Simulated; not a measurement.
## C(111) slab, H on the bottom face (63 atoms): cheaper and dearer calculations compared

Aim: see how far forces and energy of C(111) slab, H on the bottom face (63 atoms) move when the settings change, and what each change costs. A setting counts as converged where the r.m.s. difference of forces stays under 1 % of the r.m.s. force.

Calculated with an electronic-structure code; Kohn-Sham DFT, PBE+D3(BJ), PAW (set soft_2), plane waves.

## Step 1: The starting structure

The cell holds 63 atoms: 54 C and 9 H. Its edges and angles: a = 7.567 Å, b = 7.567 Å, c = 17.724 Å, α = 90.0°, β = 90.0°, γ = 120.0°. It derives from C (diamond-structure). Diamond-structure C (a = 3.567 Å), (111) slab of 6 atomic planes, 3 x 3 surface cells, H on the broken bonds of the bottom face, 12 Å of vacuum; displaced by a Gaussian of 0.02 Å. Regions: slab, 54 atoms (54 C); hydrogen, 9 atoms (9 H). Vacuum lies along c.

What the set-up can't give: The main run has no spin polarisation, so any moments at edges, vacancies or dangling bonds can't form in it. The electron count is odd and the run has no spin polarisation.

## Step 2: Plane-wave single point

The first run fixes the reference, at a cutoff of 420 eV.

Input file input.yaml:

```yaml
crystal:
  lattice:
    - [7.56675, 0.0, 0.0]
    - [-3.78337, 6.553, 0.0]
    - [0.0, 0.0, 17.72367]
  atoms:
    - { symbol: C, position: [0.44636, 0.89411, 0.4287] }
    - { symbol: C, position: [0.33013, 0.99984, 0.40084] }
    - { symbol: C, position: [0.22441, 0.78093, 0.54497] }
    - { symbol: C, position: [0.44432, 0.89064, 0.5158] }
    - { symbol: C, position: [0.33256, 0.00113, 0.66227] }
    - { symbol: C, position: [0.22723, 0.78237, 0.63322] }
    - { symbol: C, position: [0.44776, 0.55738, 0.43007] }
    - { symbol: C, position: [0.32868, 0.66544, 0.40198] }
    - { symbol: C, position: [0.22606, 0.44987, 0.54543] }
    - { symbol: C, position: [0.44608, 0.55856, 0.51716] }
    - { symbol: C, position: [0.33353, 0.66534, 0.6622] }
    - { symbol: C, position: [0.22756, 0.44716, 0.63255] }
    - { symbol: C, position: [0.77425, 0.88667, 0.42897] }
    - { symbol: C, position: [0.66706, 0.99915, 0.39996] }
    - { symbol: C, position: [0.55699, 0.77959, 0.54513] }
    - { symbol: C, position: [0.78039, 0.89072, 0.51545] }
    - { symbol: C, position: [0.66708, 0.99974, 0.66183] }
    - { symbol: C, position: [0.55197, 0.77479, 0.63295] }
    - { symbol: C, position: [0.44297, 0.22663, 0.42837] }
    - { symbol: C, position: [0.33473, 0.33567, 0.39833] }
    - { symbol: C, position: [0.22483, 0.11038, 0.54422] }
    - { symbol: C, position: [0.44125, 0.22364, 0.51968] }
    - { symbol: C, position: [0.33142, 0.33586, 0.66212] }
    - { symbol: C, position: [0.22137, 0.11101, 0.63246] }
    - { symbol: C, position: [0.77414, 0.55736, 0.42926] }
    - { symbol: C, position: [0.65998, 0.66455, 0.4003] }
    - { symbol: C, position: [0.55018, 0.44559, 0.54477] }
    - { symbol: C, position: [0.77926, 0.55108, 0.51554] }
    - { symbol: C, position: [0.66764, 0.66609, 0.66138] }
    - { symbol: C, position: [0.55401, 0.43575, 0.63176] }
    - { symbol: C, position: [0.1123, 0.88652, 0.42859] }
    - { symbol: C, position: [0.00025, 0.00624, 0.39886] }
    - { symbol: C, position: [0.88967, 0.77981, 0.54494] }
    - { symbol: C, position: [0.1134, 0.88462, 0.5159] }
    - { symbol: C, position: [0.9989, 0.00133, 0.66015] }
    - { symbol: C, position: [0.8941, 0.78018, 0.63502] }
    - { symbol: C, position: [0.77714, 0.22334, 0.4301] }
    - { symbol: C, position: [0.66538, 0.32795, 0.40266] }
    - { symbol: C, position: [0.5563, 0.11128, 0.54674] }
    - { symbol: C, position: [0.7792, 0.22135, 0.51667] }
    - { symbol: C, position: [0.67231, 0.33714, 0.66302] }
    - { symbol: C, position: [0.55292, 0.11034, 0.63316] }
    - { symbol: C, position: [0.1103, 0.55521, 0.4272] }
    - { symbol: C, position: [0.00232, 0.66485, 0.40178] }
    - { symbol: C, position: [0.88725, 0.44229, 0.54524] }
    - { symbol: C, position: [0.10965, 0.55435, 0.51575] }
    - { symbol: C, position: [0.99877, 0.66586, 0.66077] }
    - { symbol: C, position: [0.88947, 0.44675, 0.63294] }
    - { symbol: C, position: [0.11102, 0.22458, 0.43034] }
    - { symbol: C, position: [0.00035, 0.33384, 0.39951] }
    - { symbol: C, position: [0.88966, 0.1108, 0.54261] }
    - { symbol: C, position: [0.11616, 0.2231, 0.51788] }
    - { symbol: C, position: [0.99546, 0.33313, 0.66323] }
    - { symbol: C, position: [0.88898, 0.11508, 0.63252] }
    - { symbol: H, position: [0.33528, 0.99194, 0.33986] }
    - { symbol: H, position: [0.32959, 0.66283, 0.33965] }
    - { symbol: H, position: [0.66344, 0.99921, 0.3408] }
    - { symbol: H, position: [0.33231, 0.34074, 0.34061] }
    - { symbol: H, position: [0.66464, 0.66456, 0.33896] }
    - { symbol: H, position: [0.00443, 0.0058, 0.33789] }
    - { symbol: H, position: [0.66882, 0.33867, 0.33877] }
    - { symbol: H, position: [0.00644, 0.67388, 0.33825] }
    - { symbol: H, position: [0.99994, 0.33129, 0.33965] }
kpoints:
  mp_grid: { grid: [2, 2, 1] }
hamiltonian:
  xc: pbe
  dispersion: d3bj
scf:
  occupations: { method: gaussian, width: 0.025 }
output:
  forces: true
  populations: intrinsic
  dos:
    method: { smearing: { sigma: 0.15 } }
    de: 0.1
    projected:
      site_lists:
        C: [C]
        H: [H]
        slab: [0, 1, 2, 3, 4, 5, 6, 7, 8, 9, 10, 11, 12, 13, 14, 15, 16, 17, 18, 19, 20, 21, 22, 23, 24, 25, 26, 27, 28, 29, 30, 31, 32, 33, 34, 35, 36, 37, 38, 39, 40, 41, 42, 43, 44, 45, 46, 47, 48, 49, 50, 51, 52, 53]
        hydrogen: [54, 55, 56, 57, 58, 59, 60, 61, 62]
  eigenvalues: true
  write_density: true
  write_potential: true
  volumetric_format: npy
  elf: true
```

On the command line:

```sh
$ dft run input.yaml --threads 4 --pin off --max-ram 8192MiB --backend cpu --events-out ev --progress --plain --runs-dir out
```

Numbers of over 12 decimals in the logs are rounded to 6 here.

What it wrote:

```text
Engine: dft, aarch64-unknown-linux-gnu
Pseudopotentials: kind: paw
Pseudopotential: C, paw, valence charge 4, recommended cutoff 420 eV (normal), C.paw
Pseudopotential: H, paw, valence charge 1, recommended cutoff 420 eV (normal), H.paw
Functional definition: PBE
  parameter kappa = 0.804
  parameter beta = 0.066725
  exchange = pbe_x(kappa = kappa, mu = beta*pi^2/3)
  correlation = pbe_c(beta = beta)
Crystal: 63 atoms, lattice volume = 878.827 Å³
Basis set: ecut = 420 eV, 17183 PW (Γ), exchange–correlation on 108×108×240 points (8 copies of the dense FFT grid, shifted against one another)
Bands: 176, of which v1, the nominal top of the filled ones, is band 113 counted from 1 (112 counted from 0)
Symmetry: 1 space group operations
Space group: P1 (ITA 1), of the structure as read, at distance tolerance 9.6e-5 Å
k-points: 4
Non-local potential: C, projectors of the file, l = 0: 2, l = 1: 2, l = 2: 1
Non-local potential: H, projectors of the file, l = 0: 2, l = 1: 1
PAW form: soft (Blöchl's): semilocal exchange-correlation on the pseudo side does not see the compensation charge
PAW one-centre angular grid: C, 110 points (default); XC on 64 Gauss nodes
PAW one-centre angular grid: H, 110 points (default); XC on 64 Gauss nodes
Initial density: superposition of atomic densities (neutral atoms: chi_scale 0, normalization atom), corrected by the library's trained network
Initial wavefunctions: pseudopotential atomic-orbital guess
Functional: x = pbe(κ = 0.804, μ = 0.219515), c = pbe(β = 0.066725)
SCF iter   1: F=—  HF=-13675.526776 eV  |F-HF|=—  |Δ(HF+E_count)|=         —  Δρ=1.92e-2  dr2=1.07e1  ethr=1.77e-3  ⟨swp⟩=9.0  Hψ=4195  notcnv=0  defer=159
preconditioner: auto → LDOS  [metal: Δε(μ)=0.004 eV  Ē_g=15.612 eV  σ=0.025 eV  W_gap=0.09  n_scr=150 (ndim 8)  ℏωp=18.8 eV  f_vac=0.527  D(μ)=52.75/eV (n_scr^D=498)  β→1.0]
SCF iter   2: F=—  HF=-13674.870990 eV  |F-HF|=—  |Δ(HF+E_count)|=   6.56e-1  Δρ=1.22e-2  dr2=5.17e0  ethr=1.77e-3  ⟨swp⟩=3.2  Hψ=1165  notcnv=0  defer=228
SCF iter   3: F=—  HF=-13674.638726 eV  |F-HF|=—  |Δ(HF+E_count)|=   2.32e-1  Δρ=9.60e-3  dr2=3.43e0  ethr=1.77e-3  ⟨swp⟩=2.2  Hψ=740  notcnv=0  defer=228
SCF iter   4: F=—  HF=-13674.456967 eV  |F-HF|=—  |Δ(HF+E_count)|=   1.82e-1  Δρ=9.34e-3  dr2=2.69e0  ethr=1.52e-3  ⟨swp⟩=1.2  Hψ=820  notcnv=0  defer=228
SCF iter   5: F=—  HF=-13674.350412 eV  |F-HF|=—  |Δ(HF+E_count)|=   1.07e-1  Δρ=6.34e-3  dr2=1.37e0  ethr=1.20e-3  ⟨swp⟩=1.2  Hψ=483  notcnv=0  defer=228
SCF iter   6: F=—  HF=-13674.264458 eV  |F-HF|=—  |Δ(HF+E_count)|=   8.60e-2  Δρ=4.84e-3  dr2=4.93e-1  ethr=6.09e-4  ⟨swp⟩=2.2  Hψ=680  notcnv=0  defer=228
SCF iter   7: F=—  HF=-13674.226493 eV  |F-HF|=—  |Δ(HF+E_count)|=   3.80e-2  Δρ=3.07e-3  dr2=2.46e-1  ethr=2.19e-4  ⟨swp⟩=3.0  Hψ=981  notcnv=0  defer=222
SCF iter   8: F=—  HF=-13674.207110 eV  |F-HF|=—  |Δ(HF+E_count)|=   1.94e-2  Δρ=2.25e-3  dr2=1.04e-1  ethr=1.09e-4  ⟨swp⟩=2.2  Hψ=631  notcnv=0  defer=222
SCF iter   9: F=—  HF=-13674.200277 eV  |F-HF|=—  |Δ(HF+E_count)|=   6.83e-3  Δρ=1.43e-3  dr2=3.36e-2  ethr=4.64e-5  ⟨swp⟩=2.8  Hψ=808  notcnv=0  defer=222
SCF iter  10: F=—  HF=-13674.199810 eV  |F-HF|=—  |Δ(HF+E_count)|=   4.67e-4  Δρ=8.13e-4  dr2=9.33e-3  ethr=1.49e-5  ⟨swp⟩=2.8  Hψ=811  notcnv=0  defer=222
[...]
SCF iter  14: F=—  HF=-13674.199393 eV  |F-HF|=—  |Δ(HF+E_count)|=   2.14e-5  Δρ=1.41e-4  dr2=2.66e-4  ethr=2.65e-7  ⟨swp⟩=2.5  Hψ=903  notcnv=0  defer=222
SCF iter  15: F=—  HF=-13674.199425 eV  |F-HF|=—  |Δ(HF+E_count)|=   3.25e-5  Δρ=9.61e-5  dr2=1.17e-4  ethr=1.18e-7  ⟨swp⟩=2.5  Hψ=848  notcnv=0  defer=222
SCF iter  16: F=—  HF=-13674.199438 eV  |F-HF|=—  |Δ(HF+E_count)|=   1.23e-5  Δρ=4.92e-5  dr2=2.85e-5  ethr=5.21e-8  ⟨swp⟩=2.5  Hψ=835  notcnv=0  defer=222
SCF iter  17: F=—  HF=-13674.199132 eV  |F-HF|=—  |Δ(HF+E_count)|=   3.06e-4  Δρ=3.46e-5  dr2=1.59e-5  ethr=1.27e-8  ⟨swp⟩=1.8  Hψ=905  notcnv=0  defer=222
SCF iter  18: F=—  HF=-13674.199134 eV  |F-HF|=—  |Δ(HF+E_count)|=   2.86e-6  Δρ=2.17e-5  dr2=7.03e-6  ethr=7.07e-9  ⟨swp⟩=2.5  Hψ=781  notcnv=0  defer=222
SCF iter  19: F=—  HF=-13674.199136 eV  |F-HF|=—  |Δ(HF+E_count)|=   1.88e-6  Δρ=1.21e-5  dr2=2.82e-6  ethr=3.13e-9  ⟨swp⟩=1.0  Hψ=482  notcnv=0  defer=222
SCF iter  20: F=—  HF=-13674.199137 eV  |F-HF|=—  |Δ(HF+E_count)|=   8.71e-7  Δρ=7.75e-6  dr2=1.32e-6  ethr=1.25e-9  ⟨swp⟩=1.2  Hψ=526  notcnv=0  defer=222
SCF iter  21: F=—  HF=-13674.199137 eV  |F-HF|=—  |Δ(HF+E_count)|=   2.45e-7  Δρ=4.29e-6  dr2=4.07e-7  ethr=5.88e-10  ⟨swp⟩=2.0  Hψ=731  notcnv=0  defer=222
SCF iter  22: F=—  HF=-13674.199138 eV  |F-HF|=—  |Δ(HF+E_count)|=   1.06e-7  Δρ=2.63e-6  dr2=1.33e-7  ethr=1.81e-10  ⟨swp⟩=2.0  Hψ=875  notcnv=0  defer=222
SCF iter  23: F=-13674.199138 eV  HF=-13674.199138 eV  |F-HF|=2.22e-8  |Δ(HF+E_count)|=   4.55e-8  Δρ=1.67e-6  dr2=4.86e-8  ethr=4.44e-11  ⟨swp⟩=31.5  Hψ=8588  notcnv=0
SCF 1 converged in 23 iterations: F = -13674.199138 eV  dr2 = 4.86e-8
  greatest PAW one-centre occupation: 0.663 electrons in one spin orbital (limit 2), on the C atom at site 34 (counted from 0), in its partial waves of l = 0
WARN: The output density's exchange-correlation potential varies sharply where the density is thin. Do not read a vacuum level from v_tot or v_xc, or from such a field of the output density. On a cell that repeats whose density bears no net charge and no dipole along the vacuum's axis use v_es (v_loc + v_h of the components); [...]
SCF converged after 23 iterations
Free energy (F): -13674.199138 eV
Harris-Foulkes:  -13674.199138 eV  (|F-HF|=2.22e-8)
Internal energy: -13674.172380 eV  (E = F + TS)
E sigma→0 (E₀):  -13674.185759 eV
Entropy (-TS):   -0.026758 eV (-0.425 meV/atom)
Fermi energy:    2.471838 eV
--- Per-component energies (eV) ---
  E_band       = -1512.319439
  E_kinetic    = 5053.883299
  E_local      = -115815.613307  (includes V_loc(G=0)·N_el)
  E_nonlocal   = 1460.259079
  E_hartree    = 55745.846688
  E_xc         = -2691.505335
  E_vxc        = -3342.236506  (∫ρ·V_xc dr)
  E_paw        = -5358.621402  (= ΣΔE_a)
  E_vpaw       = -360.326826  (= ΣTr[D̂ρ^β])
  E_aug_tail   = -0.012074  (compensation charges beyond the density's cutoff)
  E_ewald      = 47939.993718
  E_disp       = -8.403046  (pairwise vdW)
  E_smearing   = -0.026758  (= −TS)
  E_closure    = 0.000000  (closes the sum)
  Σ components = -13674.199138   (vs F -13674.199138, Δ=0.00e0)
--- Forces (eV/Å), atoms counted from 1 ---
  atom   1  C     -0.29998545    -1.15993265    -0.14674948
  atom   2  C      0.91677162     0.53541152     0.97840267
  atom   3  C      0.34297090    -1.20320885    -0.64681734
  atom   4  C      0.50166668     0.12977998     0.68384309
  atom   5  C     -0.05121600     0.30908324    -4.01003686
  atom   6  C     -0.56017406    -1.17243576     4.23618074
  atom   7  C     -1.95385279    -0.48747295    -1.04911765
  atom   8  C      1.36081157     0.82432007    -0.04267432
  atom   9  C     -0.30610459    -0.92604858    -0.61810440
  atom  10  C     -0.14218379    -0.10067673    -0.27920789
  atom  11  C     -0.20986503     0.56097342    -4.29455628
  atom  12  C     -1.36818966    -0.12895329     4.48639556
  atom  13  C      0.61714907     0.70555165    -1.40524159
  atom  14  C     -0.66112764     0.38463148     2.81259501
[...]
atom  62  H     -0.09001799    -0.28996833     0.47555782
  atom  63  H     -0.02489186    -0.09531429    -1.42066923
  max |Σ_I F_I| component: 2.60e-4 eV/Å
--- Band table (eV) ---
  k-point 0: bands = ["-19.2285", "-17.3176", "-16.6961", "-16.6552", [... 160 levels ...], "10.2522", "10.2663", "10.2932", "10.3169", "10.3822", "10.4520", "10.6793", "10.7924", "10.8179", "10.8579", "10.8704", "10.9201"]
[...]
--- intrinsic populations: 63 sites ---
  site symbol       q [e]
     0      C      3.9752
     1      C      4.1672
     2      C      3.9702
[...]
62      H      0.8337
  spilling = -0.000000 (of n_electrons = 225.000000)
```

Elapsed: 32 s, on 4 threads of Arm Neoverse V2, shared host; peak memory 3.1 GiB; 2 min of CPU time.

Reading the cycles: dr2 is the Hartree energy of the density residual (eV), the measure of convergence; HF is the Harris–Foulkes estimate of the energy, which meets the free energy F at convergence.

The program notes that the exchange-correlation potential is rough where the density is thin.

Numbers from this run:

* free energy: -13674.1991 eV
* free energy per atom: -217.0508 eV/atom
* SCF cycles: 23
* r.m.s. force component: 1.609 eV/Å
* longest force: 5.38 eV/Å
* Fermi energy: 2.472 eV
* levels partly filled by over 2 per cent: 12

The r.m.s. force component of 1.6 eV/Å sets the scale for the differences below.

## Step 3: Accuracy high

The program's preset is set to high. The cutoff stays at 420 eV, so this doesn't test the plane-wave basis.

input.yaml, as its differences from that of step 2:

```diff
@@ -16,3 +16,3 @@
   forces: true
-  populations: intrinsic
+  populations: true
   dos:
@@ -27,5 +27,2 @@
   eigenvalues: true
-  write_density: true
-  write_potential: true
-  volumetric_format: npy
-  elf: true
+accuracy: high
```

What it wrote:

```text
[...]
Crystal: 63 atoms, lattice volume = 878.827 Å³
Basis set: ecut = 420 eV, 17183 PW (Γ), exchange–correlation on 120×120×270 points (8 copies of the dense FFT grid, shifted against one another)
Bands: 176, of which v1, the nominal top of the filled ones, is band 113 counted from 1 (112 counted from 0)
Symmetry: 1 space group operations
[...]
k-points: 4
[...]
SCF iter   1: F=—  HF=-13675.526662 eV  |F-HF|=—  |Δ(HF+E_count)|=         —  Δρ=1.92e-2  dr2=1.07e1  ethr=1.77e-3  ⟨swp⟩=9.0  Hψ=4195  notcnv=0  defer=158
[...]
SCF iter  22: F=—  HF=-13674.199138 eV  |F-HF|=—  |Δ(HF+E_count)|=   1.57e-8  Δρ=2.79e-6  dr2=1.83e-7  ethr=1.86e-10  ⟨swp⟩=2.0  Hψ=849  notcnv=0  defer=222
SCF iter  23: F=-13674.199138 eV  HF=-13674.199138 eV  |F-HF|=5.29e-8  |Δ(HF+E_count)|=   6.86e-9  Δρ=1.92e-6  dr2=8.23e-8  ethr=4.44e-11  ⟨swp⟩=26.5  Hψ=6284  notcnv=0
SCF 1 converged in 23 iterations: F = -13674.199138 eV  dr2 = 8.23e-8
[...]
SCF converged after 23 iterations
Free energy (F): -13674.199138 eV
[...]
Internal energy: -13674.172380 eV  (E = F + TS)
E sigma→0 (E₀):  -13674.185759 eV
Entropy (-TS):   -0.026757 eV (-0.425 meV/atom)
Fermi energy:    2.471831 eV
[...]
Σ components = -13674.199138   (vs F -13674.199138, Δ=0.00e0)
--- Forces (eV/Å), atoms counted from 1 ---
  atom   1  C     -0.29997572    -1.15992279    -0.14675695
  atom   2  C      0.91677206     0.53541336     0.97840497
  atom   3  C      0.34297848    -1.20320281    -0.64684807
  atom   4  C      0.50166707     0.12978483     0.68385633
[...]
atom  63  H     -0.02489149    -0.09531262    -1.42067262
  max |Σ_I F_I| component: 3.81e-4 eV/Å
--- Band table (eV) ---
[...]
--- Löwdin populations: 63 sites ---
  site symbol       q [e]
     0      C      3.9582
     1      C      4.1391
     2      C      3.9532
[...]
62      H      0.8231
  spilling = 0.005824 (of n_electrons = 225.000000)
```

It took 31 s on 4 threads; peak memory 3.1 GiB; 1.9 min of CPU time.

Forces differ from the reference by 0.014 meV/Å r.m.s., 9.0e-4 % of their size, well within a tolerance of 1 %.

## Step 4: Dispersion off

The dispersion term is taken out, to show its share in the forces. Such a term doesn't depend on the density, so the levels stay.

This step: Kohn-Sham DFT, PBE, PAW (set soft_2), plane waves.

input.yaml, as its differences from that of step 3:

```diff
@@ -11,3 +11,2 @@
   xc: pbe
-  dispersion: d3bj
 scf:
@@ -18,3 +17,3 @@
   dos:
-    method: { smearing: { sigma: 0.15 } }
+    method: { smearing: { sigma: 0.08 } }
     de: 0.1
@@ -27,2 +26 @@
   eigenvalues: true
-accuracy: high
```

What it wrote:

```text
[...]
Crystal: 63 atoms, lattice volume = 878.827 Å³
Basis set: ecut = 420 eV, 17183 PW (Γ), exchange–correlation on 108×108×240 points (8 copies of the dense FFT grid, shifted against one another)
Bands: 176, of which v1, the nominal top of the filled ones, is band 113 counted from 1 (112 counted from 0)
Symmetry: 1 space group operations
[...]
k-points: 4
[...]
SCF iter   1: F=—  HF=-13667.123731 eV  |F-HF|=—  |Δ(HF+E_count)|=         —  Δρ=1.92e-2  dr2=1.07e1  ethr=1.77e-3  ⟨swp⟩=9.0  Hψ=4195  notcnv=0  defer=159
[...]
SCF iter  22: F=—  HF=-13665.796092 eV  |F-HF|=—  |Δ(HF+E_count)|=   1.06e-7  Δρ=2.63e-6  dr2=1.33e-7  ethr=1.81e-10  ⟨swp⟩=2.0  Hψ=875  notcnv=0  defer=222
SCF iter  23: F=-13665.796092 eV  HF=-13665.796092 eV  |F-HF|=2.21e-8  |Δ(HF+E_count)|=   4.55e-8  Δρ=1.67e-6  dr2=4.87e-8  ethr=4.44e-11  ⟨swp⟩=26.5  Hψ=6235  notcnv=0
SCF 1 converged in 23 iterations: F = -13665.796092 eV  dr2 = 4.87e-8
[...]
SCF converged after 23 iterations
Free energy (F): -13665.796092 eV
[...]
Internal energy: -13665.769334 eV  (E = F + TS)
E sigma→0 (E₀):  -13665.782713 eV
Entropy (-TS):   -0.026758 eV (-0.425 meV/atom)
Fermi energy:    2.471838 eV
[...]
Σ components = -13665.796092   (vs F -13665.796092, Δ=0.00e0)
--- Forces (eV/Å), atoms counted from 1 ---
  atom   1  C     -0.30022018    -1.15968354    -0.19354064
  atom   2  C      0.91659025     0.53502721     0.92376388
  atom   3  C      0.34176499    -1.20345241    -0.60766792
  atom   4  C      0.50172727     0.12972230     0.68217483
[...]
atom  63  H     -0.02473686    -0.09547476    -1.45181929
  max |Σ_I F_I| component: 2.61e-4 eV/Å
--- Band table (eV) ---
[...]
--- Löwdin populations: 63 sites ---
  site symbol       q [e]
     0      C      3.9582
     1      C      4.1391
     2      C      3.9532
[...]
62      H      0.8231
  spilling = 0.005824 (of n_electrons = 225.000000)
```

The job ended after 31 s (4 threads; peak memory 3 GiB; 1.9 min of CPU time).

Forces differ from the reference by 24 meV/Å r.m.s., 1.5 % of their size.

[end of part 1 of 3]

[Logs are printed without paths, hosts, clocks, repeated set-up lines and the standing remarks that a program may print on its own settings, such as how far it seeks lower states.]

[Hosts, paths, dates, database ids (printed as entryN), source tags and the programs' standing remarks are cut or masked in the printed files.]
